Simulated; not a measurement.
# BiBr3 monolayer in a perpendicular field

Wanted: the out-of-plane response of the BiBr3 monolayer. A positive field points along +c.

Method: plane-wave DFT, PBE-D3(BJ), built-in PAW.

## 1. Set-up

The cell holds 8 atoms: 6 Br and 2 Bi. Its edges and angles: a = 6.641 Å, b = 6.641 Å, c = 37.028 Å, α = 90.0°, β = 90.0°, γ = 120.0°. Vacuum lies along c.

## 2. Relaxation

The starting cell is a guess, so the in-plane lattice and the atoms are relaxed first, with the slab cut off from its images along the normal.

File input.yaml:

```yaml
crystal:
  lattice:
    - [6.641, 0.0, 0.0]
    - [-3.3205, 5.7512747065, 0.0]
    - [0.0, 0.0, 37.0282960015]
  atoms:
    - { symbol: Br, position: [0.64, 0.0, 0.4591083532] }
    - { symbol: Br, position: [0.0, 0.64, 0.4591083532] }
    - { symbol: Br, position: [0.36, 0.36, 0.4591083532] }
    - { symbol: Bi, position: [0.3333333333, 0.6666666667, 0.5] }
    - { symbol: Bi, position: [0.6666666667, 0.3333333333, 0.5] }
    - { symbol: Br, position: [0.36, 0.0, 0.5408916468] }
    - { symbol: Br, position: [0.0, 0.36, 0.5408916468] }
    - { symbol: Br, position: [0.64, 0.64, 0.5408916468] }
  periodic: [true, true, false]
kpoints:
  mp_grid: { grid: [6, 6, 1] }
hamiltonian:
  xc: pbe
  dispersion: d3bj
scf:
  occupations: { method: fermi_dirac, width: 0.05 }
  convergence: { dr2_threshold: 1.0e-09 }
relax:
  f_tol: 0.004
  max_steps: 90
  cell: {}
output:
  write_potential: true
  write_density: true
  volumetric_format: npy
```

On the command line:

```bash
dft run input.yaml --threads 4 --pin off --max-ram 6144MiB --backend cpu --events-out ev --progress --plain --runs-dir out
```

Numbers of over 12 decimals in the logs are rounded to 6 here.

The log of the run:

```text
Warning: relax.cell: scf.convergence.dr2_threshold = 1e-9 eV is looser than the 4.7131878842e-10 eV advised for a relaxation that steers and ends on the stress (1e-10 eV for each atom of the cell: 8, times the square of relax.cell.stress_2d_tol = 0.05 N/m over 13.0 Å (the atoms' height at the walk's start and 5 Å past either face), 3.838e-2 GPa, over a crystal's default 0.05). What an SCF threshold leaves in a stress goes as its square root, and in the free energy as the threshold itself, and one threshold admits the most on a small cell: [figures from the program's tests cut] Set scf.convergence.dr2_threshold to 4.7131878842e-10 eV or tighter. [rest of the remark cut]
Engine: dft, x86_64-unknown-linux-gnu
Pseudopotentials: kind: paw
Pseudopotential: Br, paw, valence charge 7, recommended cutoff 420 eV (normal), Br.paw
Pseudopotential: Bi, paw, valence charge 15, recommended cutoff 420 eV (normal), Bi.paw
Functional definition: PBE
  parameter kappa = 0.804
  parameter beta = 0.066725
  exchange = pbe_x(kappa = kappa, mu = beta*pi^2/3)
  correlation = pbe_c(beta = beta)
Crystal: 8 atoms, lattice volume = 1414.267 Å³
Basis set: ecut = 420 eV, 27591 PW (Γ), exchange–correlation on 90×90×500 points (8 copies of the dense FFT grid, shifted against one another)
Bands: 44, of which v1, the nominal top of the filled ones, is band 36 counted from 1 (35 counted from 0)
Symmetry: 12 space group operations
Space group: P-31m (ITA 162), of the structure as read, at distance tolerance 1.1e-4 Å
k-points: 7 of 36
Non-local potential: Br, projectors of the file, l = 0: 2, l = 1: 2, l = 2: 2
Non-local potential: Bi, projectors of the file, l = 0: 2, l = 1: 2, l = 2: 2, l = 3: 2
PAW form: soft (Blöchl's): semilocal exchange-correlation on the pseudo side does not see the compensation charge
PAW one-centre angular grid: Br, 110 points (default); XC on 64 Gauss nodes
PAW one-centre angular grid: Bi, 590 points (default); XC on 64 Gauss nodes
Initial density: superposition of atomic densities (neutral atoms: chi_scale 0, normalization atom), corrected by the library's trained network
Initial wavefunctions: pseudopotential atomic-orbital guess
Functional: x = pbe(κ = 0.804, μ = 0.219515), c = pbe(β = 0.066725)
SCF iter   1: F=—  HF=-41496.048492 eV  |F-HF|=—  |Δ(HF+E_count)|=         —  Δρ=6.66e-4  dr2=1.12e-2  ethr=1.77e-3  ⟨swp⟩=19.4  Hψ=2332  notcnv=0
preconditioner: auto → Resta (q_TF=auto, 1.661 Å⁻¹)  ε∞=1.4  [insulator: Δε(μ)=3.063 eV  Ē_g=10.717 eV  σ=0.050 eV  W_gap=1.00  n_scr=108 (ndim 8)  ℏωp=7.1 eV  f_vac=0.806  D(μ)=0.00/eV (n_scr^D=0)  ε∞_Penn≈1.4  vacuum switching on, ρ_ref=8.3e-3 e/Å³]
SCF iter   2: F=—  HF=-41496.052260 eV  |F-HF|=—  |Δ(HF+E_count)|=   3.77e-3  Δρ=2.97e-4  dr2=1.15e-3  ethr=1.55e-5  ⟨swp⟩=3.7  Hψ=900  notcnv=0  defer=17
SCF iter   3: F=—  HF=-41496.052577 eV  |F-HF|=—  |Δ(HF+E_count)|=   3.17e-4  Δρ=1.33e-4  dr2=2.60e-4  ethr=1.59e-6  ⟨swp⟩=3.3  Hψ=642  notcnv=0  defer=17
SCF iter   4: F=—  HF=-41496.052808 eV  |F-HF|=—  |Δ(HF+E_count)|=   2.31e-4  Δρ=2.74e-5  dr2=1.45e-5  ethr=3.62e-7  ⟨swp⟩=2.6  Hψ=462  notcnv=0  defer=17
SCF iter   5: F=—  HF=-41496.052858 eV  |F-HF|=—  |Δ(HF+E_count)|=   4.99e-5  Δρ=8.94e-6  dr2=7.44e-7  ethr=2.01e-8  ⟨swp⟩=3.3  Hψ=609  notcnv=0  defer=17
SCF iter   6: F=—  HF=-41496.052589 eV  |F-HF|=—  |Δ(HF+E_count)|=   2.69e-4  Δρ=1.54e-6  dr2=3.43e-8  ethr=1.03e-9  ⟨swp⟩=2.6  Hψ=590  notcnv=0  defer=17
SCF iter   7: F=—  HF=-41496.052589 eV  |F-HF|=—  |Δ(HF+E_count)|=   6.79e-8  Δρ=4.13e-7  dr2=3.08e-9  ethr=4.76e-11  ⟨swp⟩=2.9  Hψ=646  notcnv=0  defer=17
SCF iter   8: F=-41496.052589 eV  HF=-41496.052589 eV  |F-HF|=2.04e-9  |Δ(HF+E_count)|=   1.23e-8  Δρ=8.14e-8  dr2=9.66e-11  ethr=1.39e-12  ⟨swp⟩=12.1  Hψ=2624  notcnv=0
SCF 1 converged in 8 iterations: F = -41496.052589 eV  dr2 = 9.66e-11
  greatest PAW one-centre occupation: 0.991 electrons in one spin orbital (limit 2), on the Bi atom at site 4 (counted from 0), in its partial waves of l = 2
relax step   1: F+E_penalty+E_count = -41496.05258937 eV  Δ(F+E_penalty+E_count) = +0.000e0 eV  max|allowed force component| = 2.941e0 eV/Å  Δτ_max = 0.0000 Å  P = +11.487 N/m  Ω = 1414.267 Å³  fix = [c, alpha, beta]  reactions: c +0.000 N/m  (8 SCF iters, accepted)
Crystal: 8 atoms, lattice volume = 1448.447 Å³
Basis set: ecut = 420 eV, 28383 PW (Γ), exchange–correlation on 90×90×500 points (8 copies of the dense FFT grid, shifted against one another)
Initial density: handed on by an earlier stage of this run
Initial wavefunctions: those handed on with the density
iter 1 solved again at ethr=4.60e-4 eV; its pass at ethr=3.10e-3 eV (dr2=3.31e-1 eV) is discarded
SCF iter   1: F=—  HF=-41499.149720 eV  |F-HF|=—  |Δ(HF+E_count)|=         —  Δρ=2.68e-3  dr2=3.29e-1  ethr=4.60e-4  ⟨swp⟩=2.7  Hψ=1976  notcnv=0  defer=1
preconditioner: auto → Resta (q_TF=auto, 1.654 Å⁻¹)  ε∞=1.5  [insulator: Δε(μ)=3.281 eV  Ē_g=10.013 eV  σ=0.050 eV  W_gap=1.00  n_scr=108 (ndim 8)  ℏωp=7.0 eV  f_vac=0.798  D(μ)=0.00/eV (n_scr^D=0)  ε∞_Penn≈1.5  vacuum switching on, ρ_ref=7.3e-3 e/Å³]
SCF iter   2: F=—  HF=-41499.071967 eV  |F-HF|=—  |Δ(HF+E_count)|=   7.78e-2  Δρ=1.23e-3  dr2=5.01e-2  ethr=4.57e-4  ⟨swp⟩=4.1  Hψ=612  notcnv=0  defer=2
SCF iter   3: F=—  HF=-41499.061783 eV  |F-HF|=—  |Δ(HF+E_count)|=   1.02e-2  Δρ=6.37e-4  dr2=4.82e-3  ethr=6.96e-5  ⟨swp⟩=2.9  Hψ=582  notcnv=0  defer=4
SCF iter   4: F=—  HF=-41499.061693 eV  |F-HF|=—  |Δ(HF+E_count)|=   8.95e-5  Δρ=1.41e-4  dr2=2.48e-4  ethr=6.70e-6  ⟨swp⟩=2.9  Hψ=608  notcnv=0  defer=4
SCF iter   5: F=—  HF=-41499.061710 eV  |F-HF|=—  |Δ(HF+E_count)|=   1.69e-5  Δρ=3.86e-5  dr2=1.57e-5  ethr=3.45e-7  ⟨swp⟩=2.9  Hψ=622  notcnv=0  defer=4
SCF iter   6: F=—  HF=-41499.061726 eV  |F-HF|=—  |Δ(HF+E_count)|=   1.62e-5  Δρ=8.48e-6  dr2=1.07e-6  ethr=2.18e-8  ⟨swp⟩=2.7  Hψ=539  notcnv=0  defer=4
SCF iter   7: F=—  HF=-41499.061468 eV  |F-HF|=—  |Δ(HF+E_count)|=   2.58e-4  Δρ=1.95e-6  dr2=4.15e-8  ethr=1.48e-9  ⟨swp⟩=3.0  Hψ=624  notcnv=0  defer=4
SCF iter   8: F=—  HF=-41499.061468 eV  |F-HF|=—  |Δ(HF+E_count)|=   4.73e-8  Δρ=4.61e-7  dr2=2.94e-9  ethr=5.77e-11  ⟨swp⟩=2.6  Hψ=613  notcnv=0  defer=4
SCF iter   9: F=-41499.061468 eV  HF=-41499.061468 eV  |F-HF|=1.46e-10  |Δ(HF+E_count)|=   3.06e-9  Δρ=1.05e-7  dr2=1.42e-10  ethr=1.39e-12  ⟨swp⟩=11.4  Hψ=2489  notcnv=0
SCF 2 converged in 9 iterations: F = -41499.061468 eV  dr2 = 1.42e-10
[...]
relax step   3: F+E_penalty+E_count = -41499.57687819 eV  Δ(F+E_penalty+E_count) = -5.154e-1 eV  max|allowed force component| = 2.324e-1 eV/Å  Δτ_max = 0.1022 Å  P = +1.469 N/m  Ω = 1518.164 Å³  energy of the carried Pulay correction = -2.875e-3 eV  fix = [c, alpha, beta]  reactions: c +0.000 N/m  (8 SCF iters, accepted)
[...]
relax step   4: F+E_penalty+E_count = -41499.67955000 eV  Δ(F+E_penalty+E_count) = -1.027e-1 eV  max|allowed force component| = 8.185e-3 eV/Å  Δτ_max = 0.0704 Å  P = +0.375 N/m  Ω = 1587.529 Å³  energy of the carried Pulay correction = -4.684e-3 eV  fix = [c, alpha, beta]  reactions: c +0.000 N/m  (8 SCF iters, accepted)
[...]
relax step   5: F+E_penalty+E_count = -41499.69273173 eV  Δ(F+E_penalty+E_count) = -1.318e-2 eV  max|allowed force component| = 3.261e-2 eV/Å  Δτ_max = 0.0174 Å  P = +0.028 N/m  Ω = 1623.851 Å³  energy of the carried Pulay correction = -5.599e-3 eV  fix = [c, alpha, beta]  reactions: c +0.000 N/m  (7 SCF iters, accepted)
[...]
relax step   6: F+E_penalty+E_count = -41499.69521991 eV  Δ(F+E_penalty+E_count) = -2.488e-3 eV  max|allowed force component| = 1.123e-2 eV/Å  Δτ_max = 0.0215 Å  P = +0.051 N/m  Ω = 1641.601 Å³  energy of the carried Pulay correction = -6.038e-3 eV  fix = [c, alpha, beta]  reactions: c +0.000 N/m  (7 SCF iters, accepted)
[...]
relax step   7: F+E_penalty+E_count = -41499.69529698 eV  Δ(F+E_penalty+E_count) = -7.707e-5 eV  max|allowed force component| = 6.449e-4 eV/Å  Δτ_max = 0.0026 Å  P = +0.004 N/m  Ω = 1644.693 Å³  energy of the carried Pulay correction = -6.114e-3 eV  fix = [c, alpha, beta]  reactions: c +0.000 N/m  (6 SCF iters, accepted)
Basis set: ecut = 420 eV, 32061 PW (Γ), exchange–correlation on 96×96×500 points (8 copies of the dense FFT grid, shifted against one another)
Initial wavefunctions: pseudopotential atomic-orbital guess (no wavefunctions were taken with the density)
iter 1 solved again at ethr=1.18e-6 eV; its pass at ethr=3.10e-3 eV (dr2=8.52e-4 eV) is discarded
SCF iter   1: F=—  HF=-41499.673530 eV  |F-HF|=—  |Δ(HF+E_count)|=         —  Δρ=2.51e-4  dr2=2.92e-5  ethr=1.18e-6  ⟨swp⟩=4.4  Hψ=3143  notcnv=0
preconditioner: auto → Resta (q_TF=auto, 1.620 Å⁻¹)  ε∞=1.5  [insulator: Δε(μ)=2.979 eV  Ē_g=9.382 eV  σ=0.050 eV  W_gap=1.00  n_scr=108 (ndim 8)  ℏωp=6.6 eV  f_vac=0.800  D(μ)=0.00/eV (n_scr^D=0)  ε∞_Penn≈1.5  vacuum switching on, ρ_ref=6.4e-3 e/Å³]
SCF iter   2: F=—  HF=-41499.691646 eV  |F-HF|=—  |Δ(HF+E_count)|=   1.81e-2  Δρ=1.25e-4  dr2=8.82e-6  ethr=4.06e-8  ⟨swp⟩=3.3  Hψ=722  notcnv=0
SCF iter   3: F=—  HF=-41499.698609 eV  |F-HF|=—  |Δ(HF+E_count)|=   6.96e-3  Δρ=3.39e-5  dr2=3.23e-6  ethr=1.23e-8  ⟨swp⟩=2.3  Hψ=540  notcnv=0
SCF iter   4: F=—  HF=-41499.699373 eV  |F-HF|=—  |Δ(HF+E_count)|=   7.64e-4  Δρ=4.00e-6  dr2=3.82e-8  ethr=4.49e-9  ⟨swp⟩=2.1  Hψ=496  notcnv=0
SCF iter   5: F=—  HF=-41499.699398 eV  |F-HF|=—  |Δ(HF+E_count)|=   2.55e-5  Δρ=4.96e-7  dr2=2.53e-9  ethr=5.30e-11  ⟨swp⟩=2.9  Hψ=657  notcnv=0
SCF iter   6: F=-41499.699399 eV  HF=-41499.699399 eV  |F-HF|=2.67e-9  |Δ(HF+E_count)|=   4.22e-7  Δρ=1.23e-7  dr2=4.39e-10  ethr=1.39e-12  ⟨swp⟩=22.0  Hψ=2745  notcnv=0
SCF 8 converged in 6 iterations: F = -41499.699399 eV  dr2 = 4.39e-10
relax step   8: F+E_penalty+E_count = -41499.69939860 eV  Δ(F+E_penalty+E_count) = -4.102e-3 eV  max|allowed force component| = 1.038e-3 eV/Å  Δτ_max = 0.0000 Å  P = +0.008 N/m  Ω = 1644.693 Å³  fix = [c, alpha, beta]  reactions: c +0.000 N/m  stress off target by 8.21e-3 N/m on what of the cell is left free  SCF on the basis re-selected at this cell (its energy is not comparable with the rows above)  (6 SCF iters)
basis re-selected at this cell: Δ(F+E_penalty+E_count) = -4.102e-3 eV, ΔP = +0.004 N/m vs the last step (what re-selecting the basis moved, of the pressure what is left beyond the Pulay correction that the steps carried, after the strain that the cell walked since its last selection, with what the two solves' SCF thresholds leave and, on support functions, any second-order correction that the steps lacked; it is no measure of the basis error at this ecutwfc). The dense FFT grid was sized anew with the basis: this SCF ran on 48×48×250 points, the steps before it on 45×45×250, so part of this shift can come from that change (see relax.cell in the input reference). [rest of the remark cut]
WARN: The output density's exchange-correlation potential varies sharply where the density is thin. Do not read a vacuum level from v_tot or v_xc, or from such a field of the output density. On a cell that repeats whose density bears no net charge and no dipole along the vacuum's axis use v_es (v_loc + v_h of the components); under efield.dipole_correction with no amplitude use v_es + v_field, which holds any externa [...]
SCF converged after 6 iterations
Free energy (F): -41499.699399 eV
Harris-Foulkes:  -41499.699399 eV  (|F-HF|=2.67e-9)
Internal energy: -41499.699399 eV  (E = F + TS)
E sigma→0 (E₀):  -41499.699399 eV
Fermi energy:    -5.604999 eV
--- Per-component energies (eV) ---
  E_band       = -1202.437644
  E_kinetic    = 1396.115675
  E_local      = -86150.511426  (includes V_loc(G=0)·N_el)
  E_nonlocal   = 1547.410904
  E_hartree    = 41776.061609
  E_xc         = -1887.249194
  E_vxc        = -906.089741  (∫ρ·V_xc dr)
  E_paw        = -34805.371064  (= ΣΔE_a)
  E_vpaw       = -641.485140  (= ΣTr[D̂ρ^β])
  E_aug_tail   = -0.000880  (compensation charges beyond the density's cutoff)
  E_ewald      = 36625.261742
  E_disp       = -1.416764  (pairwise vdW)
  E_smearing   = -0.000000  (= −TS)
  E_closure    = -0.000000  (closes the sum)
  Σ components = -41499.699399   (vs F -41499.699399, Δ=0.00e0)
--- Forces (eV/Å), atoms counted from 1 ---
  atom   1  Br    -0.00051211    -0.00000000     0.00103816
  atom   2  Br     0.00025605    -0.00044350     0.00103816
  atom   3  Br     0.00025605     0.00044350     0.00103816
  atom   4  Bi    -0.00000000    -0.00000000     0.00000000
  atom   5  Bi     0.00000000     0.00000000    -0.00000000
  atom   6  Br     0.00051211     0.00000000    -0.00103816
  atom   7  Br    -0.00025605     0.00044350    -0.00103816
  atom   8  Br    -0.00025605    -0.00044350    -0.00103816
  max |Σ_I F_I| component: 1.73e-18 eV/Å
--- 2D stress c σ (N/m, compression-positive) ---
        0.008205       0.000000       0.000000
        0.000000       0.008205       0.000000
        0.000000       0.000000       0.000000
  P = ½ c Tr σ = 0.0082 N/m
--- Band table (eV; the first three rows and the last of 7) ---
  k-point 0: bands = [... 32 lower, -7.5387, -7.5387, -7.3623, -7.3176, -4.1883, -3.4633, -3.4633, -3.0393, ... 4 higher]
  k-point 1: bands = [... 32 lower, -7.5885, -7.5687, -7.2690, -7.2095, -4.0102, -3.4946, -3.4387, -3.0877, ... 4 higher]
  k-point 2: bands = [... 32 lower, -7.6624, -7.6105, -7.2726, -7.1670, -3.7993, -3.4527, -3.4423, -3.0828, ... 4 higher]
  k-point 6: bands = [... 32 lower, -7.5414, -7.5414, -7.3417, -7.3417, -3.7634, -3.7634, -3.4112, -3.0648, ... 4 higher]
--- Relaxed structure (7 steps of the walk, 7 accepted, 1 SCFs on fresh bases) ---
  F+E_penalty+E_count = -41499.69939860 eV   max|allowed force component| = 1.038e-3 eV/Å   (the final SCF, on the basis selected at the relaxed cell)
  cell:  # Å, volume = 1644.6930 Å³
    - [7.161603, 0, 0]
    - [-3.580801, 6.202130, 0]
    - [0, 0, 37.0282960015]
  atoms:
    - { symbol: Br, position: [0.656892, -4.1473323761871705e-19, 0.454702] }
    - { symbol: Br, position: [-5.551115123125783e-17, 0.656892, 0.454702] }
    - { symbol: Br, position: [0.343108, 0.343108, 0.454702] }
    - { symbol: Bi, position: [0.333333, 0.666667, 0.5] }
    - { symbol: Bi, position: [0.666667, 0.333333, 0.5] }
    - { symbol: Br, position: [0.343108, -4.1473323761871667e-19, 0.545298] }
    - { symbol: Br, position: [2.7755575615628914e-17, 0.343108, 0.545298] }
    - { symbol: Br, position: [0.656892, 0.656892, 0.545298] }
```

It took 3.2 min on 4 threads of Intel Xeon at 2.50GHz (Skylake/Cascade Lake), shared host; peak memory 2.4 GiB.

Relaxation path:

| step | energy less that of the first step (eV) | largest force component (eV/Å) | volume (Å³) |
| --- | --- | --- | --- |
| 1 | 0.0000 | 2.9409 | 1414.27 |
| 2 | -3.0089 | 0.8332 | 1448.45 |
| 3 | -3.5243 | 0.2324 | 1518.16 |
| 4 | -3.6270 | 0.0082 | 1587.53 |
| 5 | -3.6401 | 0.0326 | 1623.85 |
| 6 | -3.6426 | 0.0112 | 1641.60 |
| 7 | -3.6427 | 0.0006 | 1644.69 |
| 8* | -3.6468 | 0.0010 | 1644.69 |

Relaxation steps marked * repeat the geometry before them on a plane-wave basis chosen anew for their cell, so energy and pressure can jump there.

The run keeps the 12 symmetry operations that it works with, so distortions that break them were not tested.

| cell as run | before | after | change |
| --- | --- | --- | --- |
| a (Å) | 6.641 | 7.162 | +7.8 % |
| b (Å) | 6.641 | 7.162 | +7.8 % |

The atoms that moved most (Å, along periodic axes as changes of fractional coordinates times the final cell, across vacuum about the mean position):

| atom | dx | dy | dz | length |
| --- | --- | --- | --- | --- |
| Br8 | 0.060 | 0.105 | 0.163 | 0.203 |
| Br7 | 0.060 | -0.105 | 0.163 | 0.203 |
| Br6 | -0.121 | 0.000 | 0.163 | 0.203 |
| Br1 | 0.121 | 0.000 | -0.163 | 0.203 |
| Br3 | -0.060 | -0.105 | -0.163 | 0.203 |
| Br2 | -0.060 | 0.105 | -0.163 | 0.203 |

Numbers from this step:

* gap on the k-mesh: 2.979 eV

The lattice constant a goes from 6.641 to 7.162 Å.

(Part 1 of 2 ends here.)

[Logs are printed without paths, hosts, clocks, repeated set-up lines and the standing remarks that a program may print on its own settings, such as how far it seeks lower states.]

[Hosts, paths, dates, database ids (printed as entryN), source tags and the programs' standing remarks are cut or masked in the printed files.]

[Maps of the electrostatic potential energy from the program leave out the sawtooth potential of an applied field or a dipole correction, so their vacuum need not be flat; planar profiles and work functions include it.]
